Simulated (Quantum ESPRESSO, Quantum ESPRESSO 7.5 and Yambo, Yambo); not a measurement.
## How the form of the self-energy moves the gap of GeH (chair-type functionalised monolayer)

How much does the gap of GeH (chair-type functionalised monolayer) depend on the approximation to the self-energy?

Calculated with Quantum ESPRESSO 7.5 and Yambo 5.3.0; PBE and many-body steps on it, plane waves.

**1. Starting point**

The cell holds 4 atoms: 2 Ge and 2 H. Its edges and angles: a = 4.071 Å, b = 4.071 Å, c = 17.000 Å, α = 90.0°, β = 90.0°, γ = 120.0°. Vacuum lies along c.

The structure was relaxed with PBE. The runs that relaxed it are not among those shown.

**2. Empty states on the mesh, 6×6×1 mesh, 347 bands**

This step: Quantum ESPRESSO 7.5; DFT, PBE, plane waves, norm-conserving pseudopotentials.

The sums over transitions need many empty states on a uniform mesh; this step solves for them.

File pw.in:

```
&control
  calculation = 'nscf'
  prefix = 'x'
  outdir = 'o'
  pseudo_dir = 'pseudo'
/
&system
  ibrav = 0
  nat = 4
  ntyp = 2
  ecutwfc = 116.0
  nbnd = 347
  force_symmorphic = .true.
/
&electrons
  conv_thr = 1e-9
  electron_maxstep = 80
  diago_full_acc = .true.
  diago_thr_init = 5e-6
/
ATOMIC_SPECIES
  Ge 72.63 Ge.upf
  H 1.008 H.upf
CELL_PARAMETERS angstrom
  4.0713161143 -0.0000000001 0.0000000000
  -2.0356580571 3.5258631818 0.0000000000
  0.0000000000 0.0000000000 17.0000000000
ATOMIC_POSITIONS crystal
  Ge 0.3333333333 0.6666666667 0.5216208594
  Ge 0.6666666667 0.3333333333 0.4783791406
  H 0.3333333333 0.6666666667 0.6128782316
  H 0.6666666667 0.3333333333 0.3871217684
K_POINTS automatic
  6 6 1 0 0 0
```

Launch:

```sh
OMP_NUM_THREADS=1 mpirun -n 4 pw.x -nk 4 -in pw.in > pw.out
```

The program printed:

```text
Program PWSCF v.7.5 starts

     This program is part of the open-source Quantum ESPRESSO suite
     for quantum simulation of materials; please cite
         "P. Giannozzi et al., J. Phys.:Condens. Matter 21 395502 (2009);
         "P. Giannozzi et al., J. Phys.:Condens. Matter 29 465901 (2017);
         "P. Giannozzi et al., J. Chem. Phys. 152 154105 (2020);
     in publications or presentations arising from this work. More details at

     Atomic positions and unit cell read from directory:
     o/x.save/

     Message from routine setup:
[...]
20.2596  20.3841  20.7849  21.0222  21.2818  21.4022  21.4307  21.9081
     [... 32 further rows ...]
    67.9655  68.1047  68.1462  68.3295  68.3695  68.5376  68.6094  68.6257
    68.6929  68.9753  69.4063

          k =-0.0000-0.5774 0.0000 ( 34740 PWs)   bands (ev):

     [... further k-points ...]

     highest occupied, lowest unoccupied level (ev):    -2.0913   -1.0835

     XML data file, pseudopotentials, collected wavefunctions

=------------------------------------------------------------------------------=
   JOB DONE.
=------------------------------------------------------------------------------=
```

Run time: 6.1 min. Hardware: 4 MPI ranks of Arm Neoverse V1, shared host; peak memory 4.3 GiB; 24 min of CPU time.

This step gave:

| Item | Value |
| --- | --- |
| gap | 1.008 eV |
| k of the valence top | 0, 0, 0 |
| k of the conduction bottom | 0, 0, 0 |
| least direct gap | 1.008 eV |
| k points computed | 7 |
| lowest point of the top converged band, above the valence top | 70.8833 eV |

On this mesh the gap is 1.008 eV.

The density comes from a self-consistent run that is not shown.

**3. Conversion and set-up**

This step: Yambo 5.3.0; conversion and set-up on PBE, plane waves, norm-conserving pseudopotentials.

The states are converted to the many-body program's format and the q mesh is built.

Launch:

```sh
(cd o/x.save; p2y > p2y.log; mv SAVE ../..); yambo > setup.log
```

The program printed:

```text
 Yambo, version 5.3.0

 [02] CORE Variables Setup
 =========================

  [02.01] Unit cells
  ==================

  Cell kind             :  HCP
  Atoms in the cell     :  Ge  H
  number of Ge atoms    :  2
  number of H  atoms    :  2

  List of atomic masses
  Mass of Ge    :  72.63000
  Mass of H     :  1.008000

  List of atomic coordinates    : [cc]
  Ge1       : -0.32169E-09   4.4419       16.757      order 1
  Ge2       :   3.84684   2.22097  15.36809  order 2
  H1       : -0.32169E-09   4.4419       19.689      order 3
[...]
BZ  Q-points                                      :   36

 K/Q-points units:
 rlu = crystal or reduced units; cc = cartesian coordinates; iku = interal k-units

 Q [1]          [rlu]:  0.000000  0.000000  0.000000
 Q [2]          [rlu]: -0.18861E-17  0.16667       0.0000
 Q [3]          [rlu]: -0.37721E-17  0.33333       0.0000
 Q [4]          [rlu]:  0.56582E-17 -0.50000       0.0000
 Q [5]          [rlu]:  0.166667  0.166667  0.000000
 Q [6]          [rlu]:  0.166667  0.333333  0.000000
 Q [7]          [rlu]:  0.333333  0.333333  0.000000

  [03.01] X indexes
  =================

   [03.01.01] Sigma indexes
   ========================

 [06] Game Over & Game summary
```

**4. G0W0, Godby-Needs plasmon pole**

G0W0 replaces the xc potential by the self-energy, built once from these orbitals. Only a window of levels is corrected, while the sums run over the empty bands that the input names.

This step: G0W0 on PBE, plane waves, norm-conserving pseudopotentials.

File gw2.in:

```
HF_and_locXC
gw0
dyson
ppa
em1d
rim_cut
rim_w
RandQpts= 3000000
RandGvec= 100 RL
CUTGeo= "slab z"
RandGvecW= 9 RL
EXXRLvcs= 116 Ry
VXCRLvcs= 464 Ry
Chimod= "HARTREE"
% BndsRnXp
 1 | 173 |
%
NGsBlkXp= 8 Ry
% LongDrXp
 1 | 1 | 0 |
%
% GbndRnge
 1 | 173 |
%
DysSolver= "n"
ExtendOut
PPAPntXp= 27.21138 eV
% QPkrange
 1 | 1 | 22 | 25 |
%
```

Launch:

```sh
OMP_NUM_THREADS=1 mpirun -n 4 yambo -F gw2.in -J gw2 -C gw2 > gw2.log
```

The program printed:

```text
 Yambo, version 5.3.0

 [02] CORE Variables Setup
 =========================

  [... cell, symmetries and grids as in the set-up ...]

  [02.05] Energies & Occupations
  ==============================

  [X] === General ===
  [X] Electronic Temperature                        :  0.000000  0.000000 [eV K]
  [X] Bosonic    Temperature                        :  0.000000  0.000000 [eV K]
  [X] Finite Temperature mode                       : no
  [X] El. density                                   :  0.18850E+24 [cm-3]
  [X] Fermi Level                                   : -2.091276 [eV]

  [X] === Gaps and Widths ===
  [X] Conduction Band Min                           :  1.007750 [eV]
  [X] Valence Band Max                              :  0.000000 [eV]
  [X] Filled Bands                                  :  23
  [X] Empty Bands                                   :    24   347
  [X] Direct Gap                                    :  1.007750 [eV]
  [X] Direct Gap localized at k                     :  1
  [X] Indirect Gap                                  :  1.007750 [eV]
  [X] Indirect Gap between kpts                     :  1  1
  [X] Last valence band width                       :  3.002820 [eV]
  [X] 1st conduction band width                     :  3.376807 [eV]

 [03] Transferred momenta grid and indexing
 ==========================================

 IBZ Q-points                                      :   7
 BZ  Q-points                                      :   36

 K/Q-points units:
 rlu = crystal or reduced units; cc = cartesian coordinates; iku = interal k-units

 Q [1]          [rlu]:  0.000000  0.000000  0.000000
 Q [2]          [rlu]: -0.18861E-17  0.16667       0.0000
 Q [3]          [rlu]: -0.37721E-17  0.33333       0.0000
 Q [4]          [rlu]:  0.56582E-17 -0.50000       0.0000
 Q [5]          [rlu]:  0.166667  0.166667  0.000000
 Q [6]          [rlu]:  0.166667  0.333333  0.000000
 Q [7]          [rlu]:  0.333333  0.333333  0.000000

 [04] Coloumb potential Random Integration (RIM)
 ===============================================

 Performing RIM of v_slab

  [04.01] RIM initialization
  ==========================

  * Diagonal components only detected *

  8 x (sBL volume)        :  0.033472 [a.u.]
  sBZ random points       :  3000000
  Points outside the sBZ  :  24000829
  RL volume               :  0.150624 [a.u.]
  Integrated volume       :  0.150619 [a.u.]

  [04.02] RIM integrals
  =====================

  Gamma point sphere radius             :  0.036904 [a.u.]
  Points outside the sphere             :  2398884
  [Int_sBZ(q=0) 1/q^2]*(Vol_sBZ)^(-1/3) =:  7.533495
                                 should be <:  7.795600

  Summary of Coulomb integrals for non-metallic bands |Q|[au] RIM/Bare

  Q [1] 0.100000E-4 0.966378 * Q [2] 0.157168 1.019306
  Q [5] 0.272223 1.030430 * Q [3] 0.314336 1.027095
  Q [6] 0.415828 1.018589 * Q [4] 0.471504 1.015058
  Q [7] 0.544446 1.011461
  Non-periodic chartesian directions : none
  Optical renormalization            :  32.12534 [au]
  Polarizability dimension           : length

 [05] Coloumb potential CutOffslab
 =================================

 Cut directionsZ
 Slab Cutoff:Z
 Symmetry test passed : yes

 [WARNING] [Xp] User bands 1-173 break level degeneracy

 [06] Dipoles
 ============

  [06.01] Setup: observables and procedures
  =========================================

 [07] Dynamic Dielectric Matrix (PPA)
 ====================================

 [WR./gw2//ndb.pp]---------------------------------------------------------------
  Brillouin Zone Q/K grids (IBZ/BZ)                :    7   36    7   36
  RL vectors                                       :   39853 [WF]
  Coulomb cutoff potential                         : slab z
  Electronic Temperature                           :  0.000000 [K]
  Bosonic    Temperature                           :  0.000000 [K]
  PPA    diel. fun.  energies                      : Perdew, Burke & Ernzerhof(X)+Perdew, Burke & Ernzerhof(C)
  wavefunctions                                    : Perdew, Burke & Ernzerhof(X)+Perdew, Burke & Ernzerhof(C)
  Global Gauge                                     : length
  X matrix size                                    :   617
  X band range                                     :    1  173
  X e/h energy range                               : -1.000000 -1.000000 [eV]
  X Time ordering                                  : R
  X Hxc Kernel                                     : HARTREE
  X Drude frequency                                :  0.000000  0.000000
  X poles                                          :  100.0000 [o/o]
  RL vectors in the sum                            :   39853
  [r,Vnl] included                                 : yes
  Field direction                                  :  0.707107E-5  0.707107E-5   0.00000
  BZ energy Double Grid                            : no
  BZ energy DbGd points                            : 0
  BZ Q point size factor                           : -1.000000
  X Optical Averaged directions                    : none

 [08] Local Exchange-Correlation + Non-Local Fock
 ================================================

 [VXC] Plane waves :  278087
 [EXS] Plane waves :   34749

 QP @ state[ 1 ] K range:  1  1
 QP @ state[ 1 ] b range:  22  25

 [xc] Functional : Perdew, Burke & Ernzerhof(X)+Perdew, Burke & Ernzerhof(C)
 [xc] LIBXC used to calculate xc functional
  PP Number of Atomic Species                      :  2
  NLCC RL compoments                               :  278087
  PP Number of Atomic Species                      :  2
  NLCC RL compoments                               :  278087

 [xc] E_xc :  -46.89961 [Ha]
      E_xc :  -93.79922 [Ry]

  Local XC kind (lXC) : Perdew, Burke & Ernzerhof(X)+Perdew, Burke & Ernzerhof(C)
  Non-Local XC kind (nlXC) : Hartree-Fock

  Corrections @ K [1] :  [eV]
 <22|nlXC|22> = -14.34571  0.11597E-16 <22|lXC|22> = -13.05089 -0.18882E-15
 <23|nlXC|23> = -14.34575 -0.25613E-17 <23|lXC|23> = -13.05090  0.28323E-15
 <24|nlXC|24> = -9.603991  0.12425E-17 <24|lXC|24> = -12.89271  0.18283E-31
 <25|nlXC|25> = -2.993863 -0.94221E-18 <25|lXC|25> = -6.002837  0.75318E-28

 [09] Dyson equation: Newton solver
 ==================================

  [09.01] RIM-W interpolation
  ===========================

  [WARNING] RIM-W works only for 2D semiconductors with slab cutoff
  Found compatible q grid: 2D
  q_min[ 1 ]:  0.16667      0.23454E-11   0.0000     [rlu]
   0.166667  0.083333  0.000000 [iku]
  q_min[ 2 ]:  0.18861E-17  0.16667       0.0000     [rlu]
   0.47270E-11  0.16667       0.0000     [iku]
  G-vectors :   9
  G-vectors loaded:   63
  Number of interpolated frequencies:  2

  Evaluating coefficients q = 0
  Evaluating coefficients q = 0

  [09.02] RIM-W integrals
  =======================

  8 x (sBL volume)        :  0.033472 [a.u.]
  sBZ random points       :  3000000
  Points outside the sBZ  :  24000829
  RL volume               :  0.150624 [a.u.]
  Integrated volume       :  0.150619 [a.u.]

  [09.03] RIM integrals
  =====================

  Comparison between head Wc = W - v averages: < Wc > [au] RIM-W/RIM

   < -Wc [Q = 1] > 0.348452E-1 0.772707E-4 * < -Wc [Q = 2] > 0.003598 0.003424
   < -Wc [Q = 3] > 0.600123E-3 0.583845E-3 * < -Wc [Q = 4] > 0.195494E-3 0.192565E-3
   < -Wc [Q = 5] > 0.899399E-3 0.872437E-3 * < -Wc [Q = 6] > 0.283914E-3 0.279975E-3
   < -Wc [Q = 7] > 0.134071E-3 0.133090E-3

  Comparison between head Wc = W - v averages: < Wc > [au] RIM-W/RIM

   < -Wc [G = 1,G`=0] > 0.348452E-1 0.772707E-4 * < -Wc [G = 2,G`=0] >-0.001727 0.000000
   < -Wc [G = 3,G`=0] >-0.001727 0.000000 * < -Wc [G = 4,G`=0] > 0.118075E-3  0.00000
   < -Wc [G = 5,G`=0] > 0.118062E-3  0.00000 * < -Wc [G = 6,G`=0] >-0.297984E-4  0.00000
   < -Wc [G = 7,G`=0] >-0.297852E-4  0.00000 * < -Wc [G = 8,G`=0] > 0.284149E-7  0.00000
   < -Wc [G = 9,G`=0] > 0.272543E-7  0.00000

 [10] G0W0 (W PPA)
 =================

 [  GW  ] Bands range     :    1  173
 [GW/PPA] G damping       :  0.100000 [eV]

 QP @ state[ 1 ] K range:  1  1
 QP @ state[ 1 ] b range:  22  25

  Sc/G bands                                       :    1  173
  Sc/G damping                                     :  0.100000 ev
  Sc bands terminator                              : no
  Sx RL components                                 :   34749

  QP @ state[ 1 ] K range                          :  1  1
  QP @ state[ 1 ] b range                          :  22  25
  GF energies kind                                 : Perdew, Burke & Ernzerhof(X)+Perdew, Burke & Ernzerhof(C)
  GF WF`s kind                                     : Perdew, Burke & Ernzerhof(X)+Perdew, Burke & Ernzerhof(C)
  Xs energies kind                                 : Perdew, Burke & Ernzerhof(X)+Perdew, Burke & Ernzerhof(C)
  Xs WF`s kind                                     : Perdew, Burke & Ernzerhof(X)+Perdew, Burke & Ernzerhof(C)

 [14] Game Over & Game summary
```

Numbers from this step:

```yaml
g0w0_gap_on_the_points_computed: 2.138 eV
starting_gap_on_the_mesh: 1.008 eV
k_of_the_valence_top: 0, 0, 0
k_of_the_conduction_bottom: 0, 0, 0
least_direct_g0w0_gap_on_the_computed_points: 2.138 eV
z_at_the_valence_top: 0.7154
z_at_the_conduction_bottom: 0.7161
```

The gap on the mesh goes from 1.01 eV to 2.14 eV, a correction of +1.13 eV.

[end of part 1 of 2]

[Paths, hosts, dates, memory and timing lines, banners, echoed tables and standing remarks are left out of the program output.]

[Logs are printed without paths, hosts, clocks, repeated set-up lines and the standing remarks that a program may print on its own settings, such as how far it seeks lower states.]

[Runs of the session that timed out or met a known fault of the program may be left out.]

[Hosts, paths, dates, database ids (printed as entryN), source tags and the programs' standing remarks are cut or masked in the printed files.]
